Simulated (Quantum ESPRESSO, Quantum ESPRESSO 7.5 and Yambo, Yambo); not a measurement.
## SbSeBr (1T monolayer (Janus)): a self-consistent loop beyond G0W0, cycle by cycle

How far does self-consistency move the gap of SbSeBr (1T monolayer (Janus))?

Calculated with Quantum ESPRESSO 7.5 and Yambo 5.3.0; PBE and many-body steps on it, plane waves.

## Step 1: Set-up

The cell holds 3 atoms: 1 Sb, 1 Se and 1 Br. Cell: a = 4.080 Å, b = 4.080 Å, c = 15.000 Å, α = 90.0°, β = 90.0°, γ = 120.0°. Vacuum lies along c.

The structure was relaxed with PBE. The runs that relaxed it are not among those shown. Spin-orbit coupling is left out unless a step names it.

## Step 2: Empty states on the mesh, 6×6×1 mesh, 93 bands

This step: Quantum ESPRESSO 7.5; DFT, PBE, plane waves, norm-conserving pseudopotentials.

The sums over transitions need many empty states on a uniform mesh; this step solves for them.

pw.in

```
&control
  calculation = 'nscf'
  prefix = 'x'
  outdir = 'o'
  pseudo_dir = 'pseudo'
/
&system
  ibrav = 0
  nat = 3
  ntyp = 3
  ecutwfc = 104.0
  nbnd = 93
  force_symmorphic = .true.
/
&electrons
  conv_thr = 1e-9
  electron_maxstep = 80
  diago_full_acc = .true.
  diago_thr_init = 5e-6
/
ATOMIC_SPECIES
  Sb 121.76 Sb.upf
  Se 78.971 Se.upf
  Br 79.904 Br.upf
CELL_PARAMETERS angstrom
  4.0798103678 0.0000000000 0.0000000000
  -2.0399051839 3.5332194211 0.0000000000
  0.0000000000 0.0000000000 15.0000000000
ATOMIC_POSITIONS crystal
  Sb 0.0000000000 0.0000000000 0.5078801991
  Se 0.3333333333 0.6666666667 0.6100430358
  Br 0.6666666667 0.3333333333 0.3820767651
K_POINTS automatic
  6 6 1 0 0 0
```

Run with:

```console
OMP_NUM_THREADS=1 mpirun -n 4 pw.x -nk 4 -in pw.in > pw.out
```

What it wrote:

```text
Program PWSCF v.7.5 starts

     This program is part of the open-source Quantum ESPRESSO suite
     for quantum simulation of materials; please cite
         "P. Giannozzi et al., J. Phys.:Condens. Matter 21 395502 (2009);
         "P. Giannozzi et al., J. Phys.:Condens. Matter 29 465901 (2017);
         "P. Giannozzi et al., J. Chem. Phys. 152 154105 (2020);
     in publications or presentations arising from this work. More details at

     Atomic positions and unit cell read from directory:
     o/x.save/

     Message from routine setup:
[...]
-207.6670-147.1513-147.1513-147.1246-144.6485 -97.6074 -97.6074 -97.6065
[...]
20.0984  20.1094  20.5365  21.0567  21.3474  21.6860  21.9792  22.2787
    22.6844  22.7323  22.9652  23.4001  23.6647  23.7597  24.1445  24.5372
    24.7769  24.9610  25.1412  25.4166  25.6642

          k = 0.0000-0.5774 0.0000 ( 26034 PWs)   bands (ev):

     [... further k-points ...]

     highest occupied, lowest unoccupied level (ev):    -0.3490    0.8829

     XML data file, pseudopotentials, collected wavefunctions

=------------------------------------------------------------------------------=
   JOB DONE.
=------------------------------------------------------------------------------=
```

The job ended after 45 s (4 MPI ranks of Arm Neoverse V2, shared host; peak memory 1.3 GiB; 3 min of CPU time).

This step gave:

| Quantity | Value |
| --- | --- |
| gap | 1.232 eV |
| k of the valence top | 0, 0.1667, 0 |
| k of the conduction bottom | 0, 0, 0 |
| least direct gap | 1.652 eV |
| k points computed | 7 |
| lowest point of the top converged band, above the valence top | 25.02 eV |

On this mesh the gap is 1.232 eV.

The density comes from a self-consistent run that is not shown.

## Step 3: Conversion and set-up

This step: Yambo 5.3.0; conversion and set-up on PBE, plane waves, norm-conserving pseudopotentials.

The states are converted to the many-body program's format and the q mesh is built.

Run with:

```console
(cd o/x.save; p2y > p2y.log; mv SAVE ../..); yambo > setup.log
```

What it wrote:

```text
 Yambo, version 5.3.0

 [02] CORE Variables Setup
 =========================

  [02.01] Unit cells
  ==================

  Cell kind             :  HCP
  Atoms in the cell     :  Sb  Se  Br
  number of Sb atoms    :  1
  number of Se atoms    :  1
  number of Br atoms    :  1

  List of atomic masses
  Mass of Sb    :  121.7600
  Mass of Se    :  78.97100
  Mass of Br    :  79.90400

  List of atomic coordinates    : [cc]
  Sb1       :   0.00000   0.00000  14.39632  order 1
  Se1       : -0.38549E-09   4.4512       17.292      order 2
[...]
BZ  Q-points                                      :   36

 K/Q-points units:
 rlu = crystal or reduced units; cc = cartesian coordinates; iku = interal k-units

 Q [1]          [rlu]:  0.000000  0.000000  0.000000
 Q [2]          [rlu]: -0.41305E-17  0.16667       0.0000
 Q [3]          [rlu]: -0.82610E-17  0.33333       0.0000
 Q [4]          [rlu]:  0.12392E-16 -0.50000       0.0000
 Q [5]          [rlu]:  0.166667  0.166667  0.000000
 Q [6]          [rlu]:  0.166667  0.333333  0.000000
 Q [7]          [rlu]:  0.333333  0.333333  0.000000

  [03.01] X indexes
  =================

   [03.01.01] Sigma indexes
   ========================

 [06] Game Over & Game summary
```

## Step 4: G0W0

Now the one-shot GW correction: screening in the RPA, then the self-energy of the levels asked for.

This step: G0W0 on PBE, plane waves, norm-conserving pseudopotentials.

gw1.in

```
HF_and_locXC
gw0
dyson
ppa
em1d
rim_cut
rim_w
RandQpts= 3000000
RandGvec= 100 RL
CUTGeo= "slab z"
RandGvecW= 9 RL
EXXRLvcs= 104 Ry
VXCRLvcs= 416 Ry
Chimod= "HARTREE"
% BndsRnXp
 1 | 93 |
%
NGsBlkXp= 5.5 Ry
% LongDrXp
 1 | 1 | 0 |
%
% GbndRnge
 1 | 93 |
%
DysSolver= "n"
ExtendOut
PPAPntXp= 27.21138 eV
% QPkrange
 1 | 7 | 25 | 37 |
%
```

Run with:

```console
OMP_NUM_THREADS=1 mpirun -n 4 yambo -F gw1.in -J gw1 -C gw1 > gw1.log
```

What it wrote:

```text
 Yambo, version 5.3.0

 [02] CORE Variables Setup
 =========================

  [... cell, symmetries and grids as in the set-up ...]

  [02.05] Energies & Occupations
  ==============================

  [X] === General ===
  [X] Electronic Temperature                        :  0.000000  0.000000 [eV K]
  [X] Bosonic    Temperature                        :  0.000000  0.000000 [eV K]
  [X] Finite Temperature mode                       : no
  [X] El. density                                   :  0.29599E+24 [cm-3]
  [X] Fermi Level                                   : -0.349020 [eV]

  [X] === Gaps and Widths ===
  [X] Conduction Band Min                           :  1.231934 [eV]
  [X] Valence Band Max                              :  0.000000 [eV]
  [X] Filled Bands                                  :   32
  [X] Empty Bands                                   :   33   93
  [X] Direct Gap                                    :  1.652163 [eV]
  [X] Direct Gap localized at k                     :  1
  [X] Indirect Gap                                  :  1.231934 [eV]
  [X] Indirect Gap between kpts                     :  2  1
  [X] Last valence band width                       :  0.881130 [eV]
  [X] 1st conduction band width                     :  1.790645 [eV]

 [03] Transferred momenta grid and indexing
 ==========================================

 IBZ Q-points                                      :   7
 BZ  Q-points                                      :   36

 K/Q-points units:
 rlu = crystal or reduced units; cc = cartesian coordinates; iku = interal k-units

 Q [1]          [rlu]:  0.000000  0.000000  0.000000
 Q [2]          [rlu]: -0.41305E-17  0.16667       0.0000
 Q [3]          [rlu]: -0.82610E-17  0.33333       0.0000
 Q [4]          [rlu]:  0.12392E-16 -0.50000       0.0000
 Q [5]          [rlu]:  0.166667  0.166667  0.000000
 Q [6]          [rlu]:  0.166667  0.333333  0.000000
 Q [7]          [rlu]:  0.333333  0.333333  0.000000

 [04] Coloumb potential Random Integration (RIM)
 ===============================================

 Performing RIM of v_slab

  [04.01] RIM initialization
  ==========================

  * Diagonal components only detected *

  8 x (sBL volume)        :  0.037777 [a.u.]
  sBZ random points       :  3000000
  Points outside the sBZ  :  24001124
  RL volume               :  0.169997 [a.u.]
  Integrated volume       :  0.169989 [a.u.]

  [04.02] RIM integrals
  =====================

  Gamma point sphere radius             :  0.036827 [a.u.]
  Points outside the sphere             :  2398760
  [Int_sBZ(q=0) 1/q^2]*(Vol_sBZ)^(-1/3) =:  7.450302
                                 should be <:  7.795600

  Summary of Coulomb integrals for non-metallic bands |Q|[au] RIM/Bare

  Q [1] 0.100000E-4 0.955706 * Q [2] 0.156841 0.980153
  Q [5] 0.271656 1.019062 * Q [3] 0.313682 1.019988
  Q [6] 0.414962 1.016451 * Q [4] 0.470523 1.014250
  Q [7] 0.543313 1.010978
  Non-periodic chartesian directions : none
  Optical renormalization            :  28.34589 [au]
  Polarizability dimension           : length

 [05] Coloumb potential CutOffslab
 =================================

 Cut directionsZ
 Slab Cutoff:Z
 Symmetry test passed : yes

 [06] Dipoles
 ============

  [06.01] Setup: observables and procedures
  =========================================

  [WARNING] [x,Vnl] slows the Dipoles computation. To neglect it rename the ns.kb_pp file

 [07] Dynamic Dielectric Matrix (PPA)
 ====================================

 [WR./gw1//ndb.pp]---------------------------------------------------------------
  Brillouin Zone Q/K grids (IBZ/BZ)                :    7   36    7   36
  RL vectors                                       :  30451 [WF]
  Coulomb cutoff potential                         : slab z
  Electronic Temperature                           :  0.000000 [K]
  Bosonic    Temperature                           :  0.000000 [K]
  PPA    diel. fun.  energies                      : Perdew, Burke & Ernzerhof(X)+Perdew, Burke & Ernzerhof(C)
[...]
<26|nlXC|26> = -19.31298 -0.19712E-16 <26|lXC|26> = -14.54044  0.37763E-15
 <27|nlXC|27> = -17.88775  0.28786E-17 <27|lXC|27> = -13.65383  0.000000
 <28|nlXC|28> = -18.42283 -0.71208E-17 <28|lXC|28> = -14.21080  0.94408E-16
 <29|nlXC|29> = -18.42283 -0.10664E-16 <29|lXC|29> = -14.21080 -0.94408E-16
 <30|nlXC|30> = -16.87424 -0.33172E-18 <30|lXC|30> = -14.08981  0.37763E-15
[...]
Corrections @ K [2] :  [eV]
[...]
Corrections @ K [3] :  [eV]
[...]
Corrections @ K [4] :  [eV]
[...]
Corrections @ K [5] :  [eV]
[...]
Corrections @ K [6] :  [eV]
[...]
Corrections @ K [7] :  [eV]
[...]
<35|nlXC|35> = -9.496583  0.71980E-18 <35|lXC|35> = -13.63640 -0.28323E-15
 <36|nlXC|36> = -3.556882  0.20805E-18 <36|lXC|36> = -7.475819  0.000000
 <37|nlXC|37> = -4.641711 -0.94509E-18 <37|lXC|37> = -9.038524 -0.14161E-15

  [08.01] Hartree-Fock occupations report
  =======================================

  [Hartree-Fock] === General ===
  [Hartree-Fock] Electronic Temperature             :  0.000000  0.000000 [eV K]
  [Hartree-Fock] Bosonic    Temperature             :  0.000000  0.000000 [eV K]
  [Hartree-Fock] Finite Temperature mode            : no
  [Hartree-Fock] El. density                        :  0.29599E+24 [cm-3]
  [Hartree-Fock] Fermi Level                        : -0.349020 [eV]

  [Hartree-Fock] === Gaps and Widths ===
  [Hartree-Fock] Conduction Band Min                :  4.291143 [eV]
  [Hartree-Fock] Valence Band Max                   : -2.065681 [eV]
  [Hartree-Fock] Filled Bands                       :   32
  [Hartree-Fock] Empty Bands                        :   33   93
  [Hartree-Fock] Direct Gap                         :  6.455740 [eV]
  [Hartree-Fock] Direct Gap localized at k          :  1
  [Hartree-Fock] Indirect Gap                       :  6.356825 [eV]
  [Hartree-Fock] Indirect Gap between kpts          :  2  1
  [Hartree-Fock] Last valence band width            :  1.446994 [eV]
  [Hartree-Fock] 1st conduction band width          :  2.219165 [eV]

 [09] Dyson equation: Newton solver
 ==================================

  [09.01] RIM-W interpolation
  ===========================

  [WARNING] RIM-W works only for 2D semiconductors with slab cutoff
  Found compatible q grid: 2D
  q_min[ 1 ]:  0.16667      0.17894E-11   0.0000     [rlu]
   0.166667  0.083333  0.000000 [iku]
  q_min[ 2 ]:  0.41305E-17  0.16667       0.0000     [rlu]
   0.41305E-17  0.16667       0.0000     [iku]
  G-vectors :   9
  G-vectors loaded:   61
  Number of interpolated frequencies:  2

  Evaluating coefficients q = 0
  Evaluating coefficients q = 0

  [09.02] RIM-W integrals
  =======================

  8 x (sBL volume)        :  0.037777 [a.u.]
  sBZ random points       :  3000000
  Points outside the sBZ  :  24001124
  RL volume               :  0.169997 [a.u.]
  Integrated volume       :  0.169989 [a.u.]

  [09.03] RIM integrals
  =====================

  Comparison between head Wc = W - v averages: < Wc > [au] RIM-W/RIM

   < -Wc [Q = 1] > 0.307282E-1 0.359528E-4 * < -Wc [Q = 2] > 0.005535 0.005383
   < -Wc [Q = 3] > 0.001084 0.001066 * < -Wc [Q = 4] > 0.375169E-3 0.371758E-3
   < -Wc [Q = 5] > 0.001560 0.001529 * < -Wc [Q = 6] > 0.522958E-3 0.517267E-3
   < -Wc [Q = 7] > 0.247075E-3 0.244968E-3

  Comparison between head Wc = W - v averages: < Wc > [au] RIM-W/RIM

   < -Wc [G = 1,G`=0] > 0.307282E-1 0.359528E-4 * < -Wc [G = 2,G`=0] >-0.001590 0.000000
   < -Wc [G = 3,G`=0] >-0.001590 0.000000 * < -Wc [G = 4,G`=0] >-0.298967E-4  0.00000
   < -Wc [G = 5,G`=0] >-0.299289E-4  0.00000 * < -Wc [G = 6,G`=0] > 0.133084E-3  0.00000
   < -Wc [G = 7,G`=0] > 0.133115E-3  0.00000 * < -Wc [G = 8,G`=0] >-0.146138E-4  0.00000
   < -Wc [G = 9,G`=0] >-0.146145E-4  0.00000

 [10] G0W0 (W PPA)
 =================

 [  GW  ] Bands range     :    1   93
 [GW/PPA] G damping       :  0.100000 [eV]

 QP @ state[ 1 ] K range:   1   7
 QP @ state[ 1 ] b range:   25   37

  Sc/G bands                                       :    1   93
  Sc/G damping                                     :  0.100000 ev
  Sc bands terminator                              : no
  Sx RL components                                 :  26265

  QP @ state[ 1 ] K range                          :   1   7
  QP @ state[ 1 ] b range                          :   25   37
  GF energies kind                                 : Perdew, Burke & Ernzerhof(X)+Perdew, Burke & Ernzerhof(C)
  GF WF`s kind                                     : Perdew, Burke & Ernzerhof(X)+Perdew, Burke & Ernzerhof(C)
  Xs energies kind                                 : Perdew, Burke & Ernzerhof(X)+Perdew, Burke & Ernzerhof(C)
  Xs WF`s kind                                     : Perdew, Burke & Ernzerhof(X)+Perdew, Burke & Ernzerhof(C)

 [14] Game Over & Game summary
```

Numbers from this step:

```yaml
g0w0_gap_on_the_mesh: 2.301 eV
starting_gap_on_the_mesh: 1.232 eV
k_of_the_valence_top: 0, 0.1667, 0
k_of_the_conduction_bottom: 0, 0, 0
least_direct_g0w0_gap_on_the_computed_points: 2.624 eV
z_at_the_valence_top: 0.7529
z_at_the_conduction_bottom: 0.7675
```

The gap on the mesh goes from 1.23 eV to 2.30 eV, a correction of +1.07 eV.

[end of part 1 of 2]

[Paths, hosts, dates, memory and timing lines, banners, echoed tables and standing remarks are left out of the program output.]

[Logs are printed without paths, hosts, clocks, repeated set-up lines and the standing remarks that a program may print on its own settings, such as how far it seeks lower states.]

[Runs of the session that timed out or met a known fault of the program may be left out.]

[Hosts, paths, dates, database ids (printed as entryN), source tags and the programs' standing remarks are cut or masked in the printed files.]
